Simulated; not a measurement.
# Collinear magnetic orders of free-standing triangular Gd monolayer, spacing 3.816 A

Does free-standing triangular Gd monolayer, spacing 3.816 A prefer parallel or opposed moments?

Program: an electronic-structure code. Level of theory: PBE with U = 6 eV on Gd f; plane-wave spin-polarised DFT, collinear, default PAW files, self-consistent single point. Results are calculated unless marked as measured.

## (1) Starting point

The cell holds 1 atom: 1 Gd. Cell: a = 3.816 Å, b = 3.816 Å, c = 14.000 Å, α = 90.0°, β = 90.0°, γ = 120.0°. model lattice. Vacuum lies along c.

## (2) Order 1, typed as ferro +

A self-consistent run from these starting moments shows which magnetic state they lead to.

All moments start parallel, the simplest order.

Contents of input.yaml:

```yaml
crystal:
  lattice:
    - [3.816, 0.0, 0.0]
    - [-1.908, 3.304753, 0.0]
    - [0.0, 0.0, 14.0]
  atoms:
    - { symbol: Gd, position: [0.0, 0.0, 0.5], spin: 7.0 }
magnetization:
  spin_polarized: true
kpoints:
  mp_grid: { grid: [12, 12, 1] }
hamiltonian:
  xc: pbe
  hubbard: { sites: [{ species: Gd, l: f, u_eff: 6.0 }] }
scf:
  occupations: { method: fermi_dirac, width: 0.15 }
  lower_state_search: "off"
checkpoint:
  write: ground.run
  compress: false
  write_wavefunctions: false
  write_every: 100000
```

The run is started by

```console
$ dft run input.yaml --threads 4 --pin off --max-ram 8192MiB --backend cpu --events-out ev --progress --plain --runs-dir out
```

Numbers of over 12 decimals in the logs are rounded to 6 here.

Log:

```text
Gd: projections on atomic orbitals take those of the free atom [Kr 4d10] 4f7 5s2 5p6 5d1 6s2, of charge +0.00 (hamiltonian.pseudopotentials.projection_atoms); the dataset's partial waves leave at most 2.5e-4 of an orbital's norm unspanned inside its sphere
band count auto-derived: 18, from the close of a first SCF at 17 (N_el = 18.0; filled up to band 9; 17 by the electrons, moments and atoms)
Engine: dft, x86_64-unknown-linux-gnu
Pseudopotentials: kind: paw
Pseudopotential: Gd, paw, valence charge 18, recommended cutoff 420 eV (normal), Gd.paw
Functional definition: PBE
  parameter kappa = 0.804
  parameter beta = 0.066725
  exchange = pbe_x(kappa = kappa, mu = beta*pi^2/3)
  correlation = pbe_c(beta = beta)
Crystal: 1 atoms, lattice volume = 176.553 Å³
Basis set: ecut = 420 eV, 3455 PW (Γ)
Bands: 17, of which v1, the nominal top of the filled ones, is band 9 counted from 1 (8 counted from 0)
Symmetry: 24 space group operations
Space group: P6/mmm (ITA 191), of the structure as read, at distance tolerance 5.6e-5 Å
Magnetic group: BNS 191.233 (UNI 1463), of the structure as read, at distance tolerance 5.6e-5 Å
k-points: 19 of 144
Non-local potential: Gd, projectors of the file, l = 0: 3, l = 1: 2, l = 2: 2, l = 3: 3
PAW form: soft (Blöchl's): semilocal exchange-correlation on the pseudo side does not see the compensation charge
PAW one-centre angular grid: Gd, 590 points (default); XC on 64 Gauss nodes
Initial density: superposition of atomic densities (neutral atoms: chi_scale 0, normalization atom)
Starting moments: Σ|m| = 7 μB on 1 of 1 site
Initial wavefunctions: pseudopotential atomic-orbital guess
Functional: x = pbe(κ = 0.804, μ = 0.219515), c = pbe(β = 0.066725)
SCF iter   1: F=—  HF=-9328.326435 eV  |F-HF|=—  |Δ(HF+E_count)|=         —  Δρ=1.30e-1 (↑1.06e-1 ↓1.30e-1)  dr2=1.53e0  dr2_m=2.24e1  M=8.512 μB ∫|m|=8.512 μB  β_m=1.00  ethr=3.10e-3  ⟨swp⟩=5.2  Hψ=2951  notcnv=0
preconditioner: auto → none  [metal: Δε(μ)=0.024 eV  Ē_g=7.225 eV  σ=0.150 eV  W_gap=0.04  n_scr=8 (ndim 8)  ℏωp=8.8 eV  f_vac=0.604  D(μ)=2.35/eV (n_scr^D=6)  sad-step TF]
SCF iter   2: F=—  HF=-9324.041183 eV  |F-HF|=—  |Δ(HF+E_count)|=    4.29e0  Δρ=1.65e-2 (↑5.96e-3 ↓1.65e-2)  dr2=8.54e-1  dr2_m=1.23e-1  M=8.443 μB ∫|m|=8.443 μB  β_m=1.00  ethr=3.10e-3  ⟨swp⟩=2.5  Hψ=1689  notcnv=0
SCF iter   3: F=—  HF=-9326.884906 eV  |F-HF|=—  |Δ(HF+E_count)|=    2.84e0  Δρ=2.74e-3 (↑2.74e-3 ↓2.29e-3)  dr2=3.12e-2  dr2_m=1.37e-3  M=8.465 μB ∫|m|=8.465 μB  β_m=0.30  ethr=3.10e-3  ⟨swp⟩=2.6  Hψ=1434  notcnv=0
SCF iter   4: F=—  HF=-9328.914088 eV  |F-HF|=—  |Δ(HF+E_count)|=    2.03e0  Δρ=2.04e-3 (↑2.04e-3 ↓1.26e-3)  dr2=1.77e-2  dr2_m=2.27e-3  M=8.490 μB ∫|m|=8.490 μB  β_m=1.00  ethr=1.73e-4  ⟨swp⟩=2.3  Hψ=1481  notcnv=0
SCF iter   5: F=—  HF=-9329.874151 eV  |F-HF|=—  |Δ(HF+E_count)|=   9.60e-1  Δρ=1.34e-3 (↑1.34e-3 ↓1.32e-3)  dr2=9.41e-3  dr2_m=5.04e-4  M=8.514 μB ∫|m|=8.514 μB  β_m=1.00  ethr=9.84e-5  ⟨swp⟩=2.0  Hψ=1248  notcnv=0
SCF iter   6: F=—  HF=-9330.307185 eV  |F-HF|=—  |Δ(HF+E_count)|=   4.33e-1  Δρ=5.61e-4 (↑4.64e-4 ↓5.61e-4)  dr2=1.64e-3  dr2_m=8.74e-5  M=8.502 μB ∫|m|=8.502 μB  β_m=1.00  ethr=5.23e-5  ⟨swp⟩=2.1  Hψ=1215  notcnv=0
SCF iter   7: F=—  HF=-9330.509286 eV  |F-HF|=—  |Δ(HF+E_count)|=   2.02e-1  Δρ=4.17e-4 (↑4.17e-4 ↓2.72e-4)  dr2=4.41e-5  dr2_m=1.81e-4  M=8.492 μB ∫|m|=8.492 μB  β_m=0.30  ethr=9.09e-6  ⟨swp⟩=2.1  Hψ=1236  notcnv=0
Mixer restart at iter 7: flushing history
spin-set hold released at iteration 7 (site moments contracting): the magnetisation degrees of freedom join the quasi-Newton model from the next iteration; the mixer history was flushed
SCF iter   8: F=—  HF=-9330.607585 eV  |F-HF|=—  |Δ(HF+E_count)|=   9.83e-2  Δρ=4.21e-4 (↑3.34e-4 ↓4.21e-4)  dr2=2.97e-5  dr2_m=2.24e-4  M=8.488 μB ∫|m|=8.488 μB  β_m=0.65  ethr=2.45e-7  ⟨swp⟩=3.1  Hψ=1305  notcnv=0
SCF iter   9: F=—  HF=-9330.706404 eV  |F-HF|=—  |Δ(HF+E_count)|=   9.88e-2  Δρ=6.86e-4 (↑6.86e-4 ↓1.08e-4)  dr2=7.94e-4  dr2_m=2.40e-4  M=8.476 μB ∫|m|=8.476 μB  β_m=0.58  ethr=1.65e-7  ⟨swp⟩=3.1  Hψ=1641  notcnv=0
SCF iter  10: F=—  HF=-9330.705979 eV  |F-HF|=—  |Δ(HF+E_count)|=   4.25e-4  Δρ=1.77e-4 (↑1.29e-4 ↓1.77e-4)  dr2=5.97e-5  dr2_m=3.51e-5  M=8.475 μB ∫|m|=8.475 μB  β_m=0.60  ethr=1.65e-7  ⟨swp⟩=3.7  Hψ=1653  notcnv=0
SCF iter  11: F=—  HF=-9330.705998 eV  |F-HF|=—  |Δ(HF+E_count)|=   1.82e-5  Δρ=7.95e-5 (↑7.95e-5 ↓7.01e-5)  dr2=4.47e-6  dr2_m=8.82e-6  M=8.474 μB ∫|m|=8.474 μB  β_m=0.71  ethr=1.65e-7  ⟨swp⟩=2.5  Hψ=1050  notcnv=0
SCF iter  12: F=—  HF=-9330.706010 eV  |F-HF|=—  |Δ(HF+E_count)|=   1.28e-5  Δρ=2.86e-5 (↑2.86e-5 ↓2.75e-5)  dr2=4.58e-6  dr2_m=9.56e-7  M=8.472 μB ∫|m|=8.472 μB  β_m=0.62  ethr=2.48e-8  ⟨swp⟩=2.0  Hψ=1045  notcnv=0
SCF iter  13: F=—  HF=-9330.706011 eV  |F-HF|=—  |Δ(HF+E_count)|=   7.66e-7  Δρ=1.23e-5 (↑1.23e-5 ↓1.18e-5)  dr2=3.79e-9  dr2_m=2.34e-7  M=8.471 μB ∫|m|=8.471 μB  β_m=0.81  ethr=5.56e-10  ⟨swp⟩=3.8  Hψ=2844  notcnv=0
SCF iter  14: F=-9330.706013 eV  HF=-9330.706013 eV  |F-HF|=2.12e-8  |Δ(HF+E_count)|=   1.85e-6  Δρ=2.48e-6 (↑2.48e-6 ↓2.17e-6)  dr2=2.23e-9  dr2_m=8.39e-9  M=8.470 μB ∫|m|=8.470 μB  ethr=2.11e-11  ⟨swp⟩=6.2  Hψ=2928  notcnv=0
SCF 1, on 17 bands, converged in 14 iterations: F = -9330.706013 eV; the run's SCF on all bands comes behind
  greatest PAW one-centre occupation: 0.999 electrons in one spin orbital (limit 2), on the Gd atom at site 0 (counted from 0), in its partial waves of l = 0
The result of the SCF on 17 bands, without forces or a stress, told ahead of the SCF on all bands, whose result is the run's:
SCF converged after 14 iterations
Magnetization: 8.4698 μB (13.2349 up, 4.7651 down)
Absolute magnetization: 8.4698 μB (∫|ρ↑−ρ↓|, with the PAW one-centre terms)
Spin contamination: 0.0041 ħ² per cell (⟨S²⟩ above its minimum at these occupations)
Per-site moments (μB) at R_I (Å): [(7.800933, 1.574100)]
Free energy (F): -9330.706013 eV
Harris-Foulkes:  -9330.706013 eV  (|F-HF|=2.12e-8)
Internal energy: -9330.532610 eV  (E = F + TS)
E sigma→0 (E₀):  -9330.619311 eV
Entropy (-TS):   -0.173403 eV (-173.403 meV/atom)
Fermi energy:    -0.250507 eV
--- Per-component energies (eV) ---
  E_band       = -297.183847
  E_kinetic    = 400.089469
  E_local      = -6337.376836  (includes V_loc(G=0)·N_el)
  E_nonlocal   = 285.921182
  E_hartree    = 2863.333834
  E_xc         = -231.025688
  E_vxc        = -249.837483  (∫ρ·V_xc dr)
  E_hubbard    = 0.009868  (on-site DFT+U / exact-exchange correction)
  E_vhub       = -20.980581  (the Hubbard potential's part of the band-sum identity)
  E_paw        = -6447.710314  (= ΣΔE_a)
  E_vpaw       = -101.664114  (= ΣTr[D̂ρ^β])
  E_aug_tail   = 0.000000  (compensation charges beyond the density's cutoff)
  E_ewald      = 136.225876
  E_smearing   = -0.173403  (= −TS)
  E_closure    = 0.000000  (closes the sum)
  Σ components = -9330.706013   (vs F -9330.706013, Δ=0.00e0)
--- Band table (eV; the first three rows and the last of 38) ---
  k-point 0 ↑: bands = [... 5 lower, -9.5199, -9.5199, -9.5095, -9.5095, -9.4834, -9.3988, -3.9370, -0.2547, ... 4 higher]
  k-point 1 ↑: bands = [... 5 lower, -9.5223, -9.5204, -9.5098, -9.5080, -9.4797, -9.4027, -3.7920, -0.2015, ... 4 higher]
  k-point 2 ↑: bands = [... 5 lower, -9.5286, -9.5218, -9.5105, -9.5038, -9.4694, -9.4132, -3.3791, -0.3186, ... 4 higher]
  k-point 18 ↓: bands = [... 5 lower, 0.8084, 1.2771, 1.2771, 1.8350, 1.8591, 1.8672, 1.8672, 2.0148, ... 4 higher]
Bands: 18, of which v1, the nominal top of the filled ones, is band 9 counted from 1 (8 counted from 0)
Initial density: handed on by an earlier stage of this run
Starting moments: Σ|m| = 7 μB on 1 of 1 site; this step starts from the density that it was given
iter 1 solved again at ethr=9.25e-8 eV; its pass at ethr=3.10e-3 eV (dr2=1.66e-5 eV) is discarded
SCF iter   1: F=—  HF=-9330.706013 eV  |F-HF|=—  |Δ(HF+E_count)|=         —  Δρ=2.77e-6 (↑2.77e-6 ↓2.18e-6)  dr2=3.57e-9  dr2_m=9.37e-9  M=8.470 μB ∫|m|=8.470 μB  β_m=0.30  ethr=9.25e-8  ⟨swp⟩=3.9  Hψ=5394  notcnv=0
eigensolver tolerance schedule: the retry pair's looser diagonalisation over-reported the residual by 4661.19 of it (diagonalisation noise at 0.16 of the residual, at the tolerance the schedule requests for it); recorded, not acted on — ethr = c·dr2/N_el stays at c = 1.0e-1
preconditioner: auto → none  [metal: Δε(μ)=0.001 eV  Ē_g=9.005 eV  σ=0.150 eV  W_gap=0.00  n_scr=8 (ndim 8)  ℏωp=8.8 eV  f_vac=0.627  D(μ)=2.41/eV (n_scr^D=6)]
SCF iter   2: F=-9330.706013 eV  HF=-9330.706013 eV  |F-HF|=1.70e-8  |Δ(HF+E_count)|=   6.08e-9  Δρ=1.95e-6 (↑1.95e-6 ↓1.88e-6)  dr2=1.88e-10  dr2_m=5.88e-9  M=8.470 μB ∫|m|=8.470 μB  ethr=1.98e-11  ⟨swp⟩=6.9  Hψ=2677  notcnv=0
SCF 2 converged in 2 iterations: F = -9330.706013 eV  dr2 = 1.88e-10
SCF converged after 16 iterations (14 of them on 17 bands)
Magnetization: 8.4697 μB (13.2349 up, 4.7651 down)
Absolute magnetization: 8.4697 μB (∫|ρ↑−ρ↓|, with the PAW one-centre terms)
Spin contamination: 0.0041 ħ² per cell (⟨S²⟩ above its minimum at these occupations)
Per-site moments (μB) at R_I (Å): [(7.800902, 1.574100)]
Free energy (F): -9330.706013 eV
Harris-Foulkes:  -9330.706013 eV  (|F-HF|=1.70e-8)
Internal energy: -9330.532612 eV  (E = F + TS)
E sigma→0 (E₀):  -9330.619312 eV
Entropy (-TS):   -0.173402 eV (-173.402 meV/atom)
Fermi energy:    -0.250490 eV
--- Per-component energies (eV) ---
  E_band       = -297.182666
  E_kinetic    = 400.088947
  E_local      = -6337.374409  (includes V_loc(G=0)·N_el)
  E_nonlocal   = 285.921318
  E_hartree    = 2863.331799
  E_xc         = -231.025522
  E_vxc        = -249.837275  (∫ρ·V_xc dr)
  E_hubbard    = 0.009867  (on-site DFT+U / exact-exchange correction)
  E_vhub       = -20.980581  (the Hubbard potential's part of the band-sum identity)
  E_paw        = -6447.710489  (= ΣΔE_a)
  E_vpaw       = -101.664175  (= ΣTr[D̂ρ^β])
  E_aug_tail   = 0.000000  (compensation charges beyond the density's cutoff)
  E_ewald      = 136.225876
  E_smearing   = -0.173402  (= −TS)
  E_closure    = -0.000000  (closes the sum)
  Σ components = -9330.706013   (vs F -9330.706013, Δ=0.00e0)
--- Band table (eV; the first three rows and the last of 38) ---
  k-point 0 ↑: bands = [... 5 lower, -9.5198, -9.5198, -9.5094, -9.5094, -9.4833, -9.3987, -3.9370, -0.2546, ... 5 higher]
  k-point 1 ↑: bands = [... 5 lower, -9.5222, -9.5203, -9.5097, -9.5079, -9.4796, -9.4026, -3.7920, -0.2015, ... 5 higher]
  k-point 2 ↑: bands = [... 5 lower, -9.5285, -9.5217, -9.5104, -9.5037, -9.4693, -9.4131, -3.3790, -0.3186, ... 5 higher]
  k-point 18 ↓: bands = [... 5 lower, 0.8084, 1.2771, 1.2771, 1.8350, 1.8592, 1.8672, 1.8672, 2.0149, ... 5 higher]
Occupation matrices written to <dir>
```

It took 6.8 s on 4 threads of Intel Xeon Platinum 8488C (Sapphire Rapids), shared host; peak memory 0.52 GiB; 20 s of CPU time.

Site moment by atom:

```tsv
atom	site moment (μB)
Gd1	7.80
```

The run ends ferromagnetic, with moments up to 7.80 μB.

## (3) Run 2 (antiferro q=(0,1/2,0) +−)

Wavevectors q are in fractions of the reciprocal vectors of the first cell as typed.

Now an order with opposed moments, at the same cutoff and smearing.

This order needs a doubled cell of 2 atoms.

input.yaml, the sections that differ from step 2:

```yaml
crystal:
  lattice:
    - [3.816, 0.0, 0.0]
    - [-3.816, 6.609506, 0.0]
    - [0.0, 0.0, 14.0]
  atoms:
    - { symbol: Gd, position: [0.0, 0.0, 0.5], spin: 7.0 }
    - { symbol: Gd, position: [0.0, 0.5, 0.5], spin: -7.0 }
kpoints:
  mp_grid: { grid: [12, 6, 1] }
# magnetization, hamiltonian, scf, checkpoint: as in step 2
```

Log:

```text
[...]
Crystal: 2 atoms, lattice volume = 353.106 Å³
Basis set: ecut = 420 eV, 6913 PW (Γ)
Bands: 30, of which v1, the nominal top of the filled ones, is band 18 counted from 1 (17 counted from 0)
Symmetry: 8 space group operations
[...]
k-points: 25 of 72
[...]
Starting moments: Σ|m| = 14 μB on 2 of 2 sites
Starting magnetic order: antiferromagnet; a translation exchanges its spin sublattices: spin-degenerate at every k-point
[...]
SCF iter   1: F=—  HF=-18656.431829 eV  |F-HF|=—  |Δ(HF+E_count)|=         —  Δρ=1.18e-1 (↑1.18e-1 ↓1.18e-1)  dr2=3.31e0  dr2_m=4.48e1  M=0.000 μB ∫|m|=16.135 μB  β_m=1.00  ethr=3.10e-3  ⟨swp⟩=6.3  Hψ=3194  notcnv=0
[...]
SCF iter  14: F=-18661.155666 eV  HF=-18661.155666 eV  |F-HF|=6.61e-8  |Δ(HF+E_count)|=   6.36e-7  Δρ=4.63e-6 (↑4.63e-6 ↓4.63e-6)  dr2=8.79e-8  dr2_m=5.69e-8  M=0.000 μB ∫|m|=15.812 μB  ethr=2.78e-10  ⟨swp⟩=6.9  Hψ=3604  notcnv=0
SCF 1, on 30 bands, converged in 14 iterations: F = -18661.155666 eV; the run's SCF on all bands comes behind
[...]
SCF converged after 14 iterations
Magnetization: 0.0000 μB (18.0000 up, 18.0000 down)
Absolute magnetization: 15.8119 μB (∫|ρ↑−ρ↓|, with the PAW one-centre terms)
[...]
Per-site moments (μB) at R_I (Å): [(7.587203, 1.5741), (-7.587203, 1.5741)]
Free energy (F): -18661.155666 eV
[...]
Internal energy: -18660.673662 eV  (E = F + TS)
E sigma→0 (E₀):  -18660.914664 eV
Entropy (-TS):   -0.482003 eV (-241.002 meV/atom)
Fermi energy:    -0.077903 eV
[...]
--- Band table (eV; the first three rows and the last of 50) ---
  k-point 0 ↑: bands = [... 14 lower, -9.3073, -3.4100, -1.2105, -0.2323, 0.1170, 0.2613, 1.1277, 1.3100, ... 8 higher]
  k-point 1 ↑: bands = [... 14 lower, -9.3074, -3.2705, -1.2520, -0.1967, 0.1634, 0.2489, 0.6760, 1.4023, ... 8 higher]
  k-point 2 ↑: bands = [... 14 lower, -9.3075, -2.8912, -1.4962, -0.1073, 0.1084, 0.2049, 0.4359, 1.1273, ... 8 higher]
  k-point 24 ↓: bands = [... 14 lower, -9.3065, -0.4452, -0.4343, -0.4235, -0.3568, 0.3890, 0.7632, 0.9711, ... 8 higher]
Bands: 32, of which v1, the nominal top of the filled ones, is band 18 counted from 1 (17 counted from 0)
[...]
Starting moments: Σ|m| = 14 μB on 2 of 2 sites; this step starts from the density that it was given
[...]
SCF iter   2: F=-18661.155666 eV  HF=-18661.155666 eV  |F-HF|=8.95e-8  |Δ(HF+E_count)|=   1.77e-6  Δρ=3.38e-6 (↑3.38e-6 ↓3.38e-6)  dr2=1.14e-8  dr2_m=3.36e-8  M=0.000 μB ∫|m|=15.812 μB  ethr=2.42e-10  ⟨swp⟩=8.0  Hψ=2997  notcnv=0
SCF 2 converged in 2 iterations: F = -18661.155666 eV  dr2 = 1.14e-8
SCF converged after 16 iterations (14 of them on 30 bands)
Magnetization: 0.0000 μB (18.0000 up, 18.0000 down)
Absolute magnetization: 15.8119 μB (∫|ρ↑−ρ↓|, with the PAW one-centre terms)
[...]
Per-site moments (μB) at R_I (Å): [(7.587214, 1.5741), (-7.587214, 1.5741)]
Free energy (F): -18661.155666 eV
[...]
Internal energy: -18660.673664 eV  (E = F + TS)
E sigma→0 (E₀):  -18660.914665 eV
Entropy (-TS):   -0.482002 eV (-241.001 meV/atom)
Fermi energy:    -0.077777 eV
[...]
--- Band table (eV; the first three rows and the last of 50) ---
  k-point 0 ↑: bands = [... 14 lower, -9.3073, -3.4099, -1.2103, -0.2322, 0.1171, 0.2614, 1.1279, 1.3101, ... 10 higher]
  k-point 1 ↑: bands = [... 14 lower, -9.3074, -3.2703, -1.2518, -0.1965, 0.1635, 0.2490, 0.6762, 1.4024, ... 10 higher]
  k-point 2 ↑: bands = [... 14 lower, -9.3075, -2.8910, -1.4960, -0.1072, 0.1085, 0.2049, 0.4360, 1.1274, ... 10 higher]
  k-point 24 ↓: bands = [... 14 lower, -9.3065, -0.4451, -0.4341, -0.4234, -0.3567, 0.3892, 0.7634, 0.9712, ... 10 higher]
Occupation matrices written to <dir>
```

The job ended after 16 s (4 threads; peak memory 1 GiB).

Site moment by atom:

```tsv
atom	site moment (μB)
Gd1	7.59
Gd2	-7.59
```

The run ends antiferromagnetic, with moments up to 7.59 μB, 128 meV an atom above the first run in free energy.

## (4) Ranking

Lowest of the starts tried; no proof of the ground state. Ranking, by row:

```tsv
typed order	final state	order kept	energy over the lowest (meV an atom)	energy (meV a magnetic atom)	largest moment (μB)	net moment (μB a cell)	atoms
ferro +	ferromagnetic	yes	0	0	7.801	8.47	1
antiferro q=(0,1/2,0) +-	antiferromagnetic	yes	128.2	128.2	7.587	0	2
```

## (5) What came out

```
lowest state found                : ferromagnetic (typed ferro +)
largest site moment in that state : 7.80 μB
net moment a cell in that state   : 8.47 μB
next state                        : antiferromagnetic, 128 meV a magnetic atom higher
```

What this shows: Of the runs that finished, the ferromagnetic state from the start «ferro +» lies lowest, with moments up to 7.80 μB, 128 meV a magnetic atom below the next, an antiferromagnetic state. The moments on Gd change by no more than 3 % between the orders, so they keep their size. These are free energies at a smearing of 0.15 eV.

Caveats: Only free energies at a smearing of 0.15 eV are compared; with states at the Fermi level the differences shift at zero width. Only the starts of this study were tried, which is no proof of the ground state: further patterns and wavevectors are not in the ranking. The program's own search for lower states was off in the run that this rests on. The 4f shell is half filled, so it carries no orbital moment to first order.

[Logs and program files are shortened in this print: banners, set-up blocks, solver, clock and traceback lines can be left out without a mark of their own.]

[Logs are printed without paths, hosts, clocks, repeated set-up lines and the standing remarks that a program may print on its own settings, such as how far it seeks lower states.]

[Hosts, paths, dates, database ids (printed as entryN), source tags and the programs' standing remarks are cut or masked in the printed files.]

[Where a cell is said to come from a database of computed structures, the database is the Materials Project.]
